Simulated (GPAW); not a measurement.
# Ballistic transport through a carbon nanotube (5, 5); one C replaced by O, cheap and dear, part 2 of 2

How well does a carbon nanotube (5, 5); one C replaced by O conduct at low bias, and how far do basis and functional move the answer?

GPAW 26.7.0; GPAW LCAO, PAW setups; Landauer transmission from Green's functions with principal layers (ASE), zero bias.

So far, transmission at the Fermi level (one spin): step 2 (GPAW, szp, PBE, GPAW) 1.15; step 3 (basis sz(dzp), PBE, GPAW) 1.07; step 4 (LDA) 1.14.

### Step 7. Potential alignment off

Without the shift, lead and junction are matched by their Fermi levels alone.

This step: GPAW LCAO, PAW setups; Landauer transmission from Green's functions with principal layers (ASE), zero bias (GPAW 26.7.0).

File run.py:

```python
import json
import numpy as np
from ase import Atoms
from ase.transport.calculators import TransportCalculator
from gpaw import GPAW, FermiDirac
from gpaw.lcao.tools import get_lcao_hamiltonian
from scipy.linalg import eigh

# The junction with lead layers at both ends, along the third cell vector
device = Atoms(
    ['C', 'C', 'C', 'C', 'C', 'C', 'C', 'C', 'C', 'C', 'C', 'C', 'C', 'C', 'C', 'C', 'C', 'C', 'C', 'C', 'C', 'C', 'C', 'C', 'C', 'C', 'C', 'C', 'C', 'C', 'C', 'C', 'C', 'C', 'C', 'C', 'C', 'C', 'C', 'C', 'C', 'C', 'C', 'C', 'C', 'C', 'C', 'C', 'C', 'C', 'C', 'C', 'C', 'C', 'C', 'C', 'C', 'C', 'C', 'C', 'C', 'C', 'C', 'C', 'C', 'C', 'C', 'C', 'C', 'C', 'C', 'C', 'C', 'C', 'C', 'C', 'C', 'C', 'C', 'C', 'C', 'C', 'C', 'C', 'C', 'C', 'C', 'C', 'C', 'C', 'C', 'C', 'C', 'C', 'C', 'C', 'C', 'C', 'C', 'C', 'C', 'C', 'C', 'C', 'C', 'C', 'C', 'C', 'C', 'C', 'C', 'C', 'C', 'C', 'C', 'C', 'C', 'C', 'C', 'C', 'C', 'C', 'C', 'C', 'C', 'C', 'C', 'C', 'C', 'O', 'C', 'C', 'C', 'C', 'C', 'C', 'C', 'C', 'C', 'C', 'C', 'C', 'C', 'C', 'C', 'C', 'C', 'C', 'C', 'C', 'C', 'C', 'C', 'C', 'C', 'C', 'C', 'C', 'C', 'C', 'C', 'C', 'C', 'C', 'C', 'C', 'C', 'C', 'C', 'C', 'C', 'C', 'C', 'C', 'C', 'C', 'C', 'C', 'C', 'C', 'C', 'C', 'C', 'C', 'C', 'C', 'C', 'C', 'C', 'C', 'C', 'C', 'C', 'C', 'C', 'C', 'C', 'C', 'C', 'C', 'C', 'C', 'C', 'C', 'C', 'C', 'C', 'C', 'C', 'C', 'C', 'C', 'C', 'C', 'C', 'C', 'C', 'C', 'C', 'C', 'C', 'C', 'C', 'C', 'C', 'C', 'C', 'C', 'C', 'C', 'C', 'C', 'C', 'C', 'C', 'C', 'C', 'C', 'C', 'C'],
    positions=[
        [4.07408, 8.09482, 0.61488],
        [4.64743, 9.38259, 0.61488],
        [4.64743, 5.39741, 0.61488],
        [5.69500, 4.45417, 0.61488],
        [7.03565, 10.76143, 0.61488],
        [8.43757, 10.61408, 0.61488],
        [8.43757, 4.16592, 0.61488],
        [9.65835, 4.87074, 0.61488],
        [10.48692, 8.76884, 0.61488],
        [10.78000, 7.39000, 0.61488],
        [4.00000, 7.39000, 1.84463],
        [4.29308, 6.01116, 1.84463],
        [5.12165, 9.90926, 1.84463],
        [6.34243, 10.61408, 1.84463],
        [6.34243, 4.16592, 1.84463],
        [7.74435, 4.01857, 1.84463],
        [9.08500, 10.32583, 1.84463],
        [10.13257, 9.38259, 1.84463],
        [10.13257, 5.39741, 1.84463],
        [10.70592, 6.68518, 1.84463],
        [4.07408, 8.09482, 3.07439],
        [4.64743, 9.38259, 3.07439],
        [4.64743, 5.39741, 3.07439],
        [5.69500, 4.45417, 3.07439],
        [7.03565, 10.76143, 3.07439],
        [8.43757, 10.61408, 3.07439],
        [8.43757, 4.16592, 3.07439],
        [9.65835, 4.87074, 3.07439],
        [10.48692, 8.76884, 3.07439],
        [10.78000, 7.39000, 3.07439],
[... 204 atom lines left out ...]
        [6.34243, 4.16592, 28.89927],
        [7.74435, 4.01857, 28.89927],
        [9.08500, 10.32583, 28.89927],
        [10.13257, 9.38259, 28.89927],
        [10.13257, 5.39741, 28.89927],
        [10.70592, 6.68518, 28.89927]],
    cell=[[14.78, 0.0, 0.0], [0.0, 14.78, 0.0], [0.0, 0.0, 29.51415]],
    pbc=True)

# One principal layer of the lead: the first 60 atoms of the device
lead = Atoms(
    ['C', 'C', 'C', 'C', 'C', 'C', 'C', 'C', 'C', 'C', 'C', 'C', 'C', 'C', 'C', 'C', 'C', 'C', 'C', 'C', 'C', 'C', 'C', 'C', 'C', 'C', 'C', 'C', 'C', 'C', 'C', 'C', 'C', 'C', 'C', 'C', 'C', 'C', 'C', 'C', 'C', 'C', 'C', 'C', 'C', 'C', 'C', 'C', 'C', 'C', 'C', 'C', 'C', 'C', 'C', 'C', 'C', 'C', 'C', 'C'],
    positions=[
        [4.07408, 8.09482, 0.61488],
        [4.64743, 9.38259, 0.61488],
        [4.64743, 5.39741, 0.61488],
        [5.69500, 4.45417, 0.61488],
        [7.03565, 10.76143, 0.61488],
        [8.43757, 10.61408, 0.61488],
        [8.43757, 4.16592, 0.61488],
        [9.65835, 4.87074, 0.61488],
        [10.48692, 8.76884, 0.61488],
        [10.78000, 7.39000, 0.61488],
        [4.00000, 7.39000, 1.84463],
        [4.29308, 6.01116, 1.84463],
        [5.12165, 9.90926, 1.84463],
        [6.34243, 10.61408, 1.84463],
        [6.34243, 4.16592, 1.84463],
        [7.74435, 4.01857, 1.84463],
        [9.08500, 10.32583, 1.84463],
        [10.13257, 9.38259, 1.84463],
        [10.13257, 5.39741, 1.84463],
        [10.70592, 6.68518, 1.84463],
        [4.07408, 8.09482, 3.07439],
        [4.64743, 9.38259, 3.07439],
        [4.64743, 5.39741, 3.07439],
        [5.69500, 4.45417, 3.07439],
        [7.03565, 10.76143, 3.07439],
        [8.43757, 10.61408, 3.07439],
        [8.43757, 4.16592, 3.07439],
        [9.65835, 4.87074, 3.07439],
        [10.48692, 8.76884, 3.07439],
        [10.78000, 7.39000, 3.07439],
        [4.00000, 7.39000, 4.30415],
        [4.29308, 6.01116, 4.30415],
        [5.12165, 9.90926, 4.30415],
        [6.34243, 10.61408, 4.30415],
        [6.34243, 4.16592, 4.30415],
        [7.74435, 4.01857, 4.30415],
        [9.08500, 10.32583, 4.30415],
        [10.13257, 9.38259, 4.30415],
        [10.13257, 5.39741, 4.30415],
        [10.70592, 6.68518, 4.30415],
        [4.07408, 8.09482, 5.53390],
        [4.64743, 9.38259, 5.53390],
        [4.64743, 5.39741, 5.53390],
        [5.69500, 4.45417, 5.53390],
        [7.03565, 10.76143, 5.53390],
        [8.43757, 10.61408, 5.53390],
        [8.43757, 4.16592, 5.53390],
        [9.65835, 4.87074, 5.53390],
        [10.48692, 8.76884, 5.53390],
        [10.78000, 7.39000, 5.53390],
        [4.00000, 7.39000, 6.76366],
        [4.29308, 6.01116, 6.76366],
        [5.12165, 9.90926, 6.76366],
        [6.34243, 10.61408, 6.76366],
        [6.34243, 4.16592, 6.76366],
        [7.74435, 4.01857, 6.76366],
        [9.08500, 10.32583, 6.76366],
        [10.13257, 9.38259, 6.76366],
        [10.13257, 5.39741, 6.76366],
        [10.70592, 6.68518, 6.76366]],
    cell=[[14.78, 0.0, 0.0], [0.0, 14.78, 0.0], [0.0, 0.0, 7.37854]],
    pbc=True)

settings = dict(mode='lcao', basis='szp(dzp)', xc='PBE', h=0.18,
                occupations=FermiDirac(0.1), maxiter=250,
                mixer=dict(beta=0.1, nmaxold=8, weight=100.0),
                convergence=dict(density=0.0001))
energies = np.arange(-2, 2 + 1e-9, 0.05)
eta = 0.0001
n1, n2 = 1, 1
# k and -k transmit alike, so half of the mesh across the current serves
mesh = [(i, j) for i in range(n1) for j in range(n2) if (i, j) <= (-i % n1, -j % n2)]
weights = np.array([1 if (i, j) == (-i % n1, -j % n2) else 2 for i, j in mesh]) / (n1 * n2)

# [... helper functions left out ...]
fermi_lead = ground_state(lead, (1, 1, 15), 'lead.txt')
fermi_device = ground_state(device, (1, 1, 3), 'device.txt')
# [... loop over the mesh left out, but for ...]
        # Lead and device are aligned by their Fermi levels alone
        shift = 0.0
# [...]
kT = 8.617333e-5 * 77
bias = [0.1, 0.2, 0.5, 1.0, 1.5, 2.0]
# [... integrals and printing left out ...]
```

Launch:

```console
> OMP_NUM_THREADS=1 OPENBLAS_NUM_THREADS=1 python run.py
```

The job ended after 66 min (1 thread of Arm Neoverse V2, shared host; peak memory 5.7 GiB).

This step gave:

```yaml
conductance: 1.207 G₀
thermopower: -2.570 μV/K
largest_coupling_past_the_next_principal_layer: 3.34e-15 eV
largest_misfit_of_the_first_principal_layer: 0.05726 eV
shift_that_aligns_the_lead: 0 eV
transmission_at_the_fermi_level_one_spin: 1.220
```

One spin. Transmission, zone mean against energy, zero at the Fermi level:

energy (eV), transmission, zone mean and a bar from the least value:
```
    -2.00       4.47 ###############
    -1.85       5.02 #################
    -1.70       4.47 ###############
    -1.60       3.75 ############
    -1.45       2.09 #####
    -1.30       1.94 ####
    -1.15       1.92 ####
    -1.05       1.90 ####
    -0.90       1.84 ####
    -0.75       1.75 ###
    -0.60       1.61 ###
    -0.50       1.48 ##
    -0.35       1.22 #
    -0.20       1.01 
    -0.05       1.07 
     0.00       1.22 #
     0.05       1.23 #
     0.20       1.47 ##
     0.35       1.65 ###
     0.50       1.76 ###
     0.60       1.80 ###
     0.70       1.83 ####
     0.75       1.82 ###
     0.90       1.53 ##
     1.05       1.06 
     1.15       1.70 ###
     1.30       6.30 #######################
     1.40       7.59 ############################
     1.45       6.24 #######################
     1.60       7.93 ##############################
     1.70       7.96 ##############################
     1.85       7.98 ##############################
     2.00       7.93 ##############################
```

Not self-consistent under bias; the bias window is split evenly. Table of current through one cell, from the zero-bias transmission by bias:

```csv
bias (V),"current through one cell, from the zero-bias transmission (μA)"
0.100,9.18
0.200,18.2
0.500,46.7
1.000,103
1.500,170
2.000,233
```

Transmission of the three most open eigenchannels against energy, zero at the Fermi level:

```
energy (eV)  channel 1  channel 2  channel 3
     -2.000      0.999      0.998      0.940
     -1.800      0.999      0.961      0.922
     -1.600      0.999      0.981      0.618
     -1.400      0.999      0.963     7.7e-9
     -1.200      0.998      0.929    1.2e-11
     -1.000      0.998      0.885          0
     -0.800      0.998      0.791          0
     -0.600      0.998      0.613          0
     -0.400      0.998      0.311          0
     -0.200      0.998     0.0142    4.1e-12
      0.000      0.988      0.232          0
      0.200      0.997      0.477          0
      0.400      0.995      0.693          0
      0.600      0.988      0.814    1.4e-12
      0.800      0.946      0.855    4.1e-11
      1.000      0.896      0.409     1.0e-8
      1.200      0.999      0.886      0.799
      1.400      0.999      0.992      0.989
      1.600      0.999      0.998      0.998
      1.800      0.999      0.998      0.998
      2.000      0.999      0.998      0.998
```

The conductance, 1.21 G₀, lies 5.0 % above that of the szp run.

### Step 8. Results

```
conductance                                        : 1.15 G₀
transmission at the Fermi level, mean of the spins : 1.15
thermopower                                        : -2.62 μV/K
```

In words: In the szp basis the junction conducts 1.15 G₀ at 77 K, with T = 1.15 a spin at the Fermi level; the sz basis reaches that conductance within 10 %. At the Fermi level two eigenchannels carry the current (1.00 and 0.15). Measured against the first run (szp), the nearest curve is that of szp-LDA (r.m.s. 0.13) and the farthest that of sz (1.2). Over the compared runs wall time goes from 529 s (sz) to 3972 s (szp), on a shared host. The geometry was built from estimated bond lengths and not relaxed, so the numbers describe this model structure. The currents use the zero-bias T(E) throughout, which holds only while the bias is small against the distance to the nearest feature. The energy step is wider than the thermal energy, so the conductance and thermopower rest on interpolation of T(E).

[Logs are printed without paths, hosts, clocks, repeated set-up lines and the standing remarks that a program may print on its own settings, such as how far it seeks lower states.]

[Hosts, paths, dates, database ids (printed as entryN), source tags and the programs' standing remarks are cut or masked in the printed files.]
